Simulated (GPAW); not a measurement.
# Calculated records

**NbSi2P4 monolayer: simulated STM images**

The cell holds 7 atoms: 4 P, 2 Si and 1 Nb. Its edges and angles: a = 3.530 Å, b = 3.530 Å, c = 27.517 Å, α = 90.0°, β = 90.0°, γ = 120.0°. Vacuum lies along c.

```xyz
7
Lattice="3.5298 0.0000 0.0000 -1.7649 3.0569 0.0000 0.0000 0.0000 27.5171" Properties=species:S:1:pos:R:3
P     0.0000    0.0000    9.0000
Si    0.0000    2.0379   10.0091
P     0.0000    2.0379   12.2741
Nb    0.0000    0.0000   13.7586
P     0.0000    2.0379   15.2430
Si    0.0000    2.0379   17.5080
P     0.0000    0.0000   18.5171
```

```
method                    : GPAW, PAW setups; slab in vacuum (and 1 further level or step)
program                   : GPAW 26.7.0
settings of one run       : mode pw, cutoff 400 eV, PBE, k mesh (9, 9), fermi-dirac smearing, smearing width 0.05 eV, nbands 200, dipole on, probe 6.8 Å, height 4 Å, vac 9 Å, STM (-1, 1) V, collinear spin, starting moments 0 0 0 1 0 0 0 μB
cost                      : 3 runs, 28 min in all on 1 thread of Intel Xeon Gold 6455B (Sapphire Rapids), shared host (the runs of this entry)
notes                     : One magnetic start was tried; another order may lie lower. The layer’s cell and atoms come from the relaxation; spin-orbit coupling and temperature are left out.
work function, both faces : 5.47 eV
dipole along the normal   : 9.2e-5 e Å, near the numerical noise
corrugation at -1 V       : 0.244 Å
corrugation at 1 V        : 0.0741 Å
```

The corrugation at constant current is largest at -1 V, where the tip height varies by 0.24 Å over the cell. Negative sample bias images filled states, positive bias empty ones. The images are of Tersoff-Hamann type: an s-wave tip, no tip-sample forces, heights closer than in a microscope.

[Logs are printed without paths, hosts, clocks, repeated set-up lines and the standing remarks that a program may print on its own settings, such as how far it seeks lower states.]

[Hosts, paths, dates, database ids (printed as entryN), source tags and the programs' standing remarks are cut or masked in the printed files.]
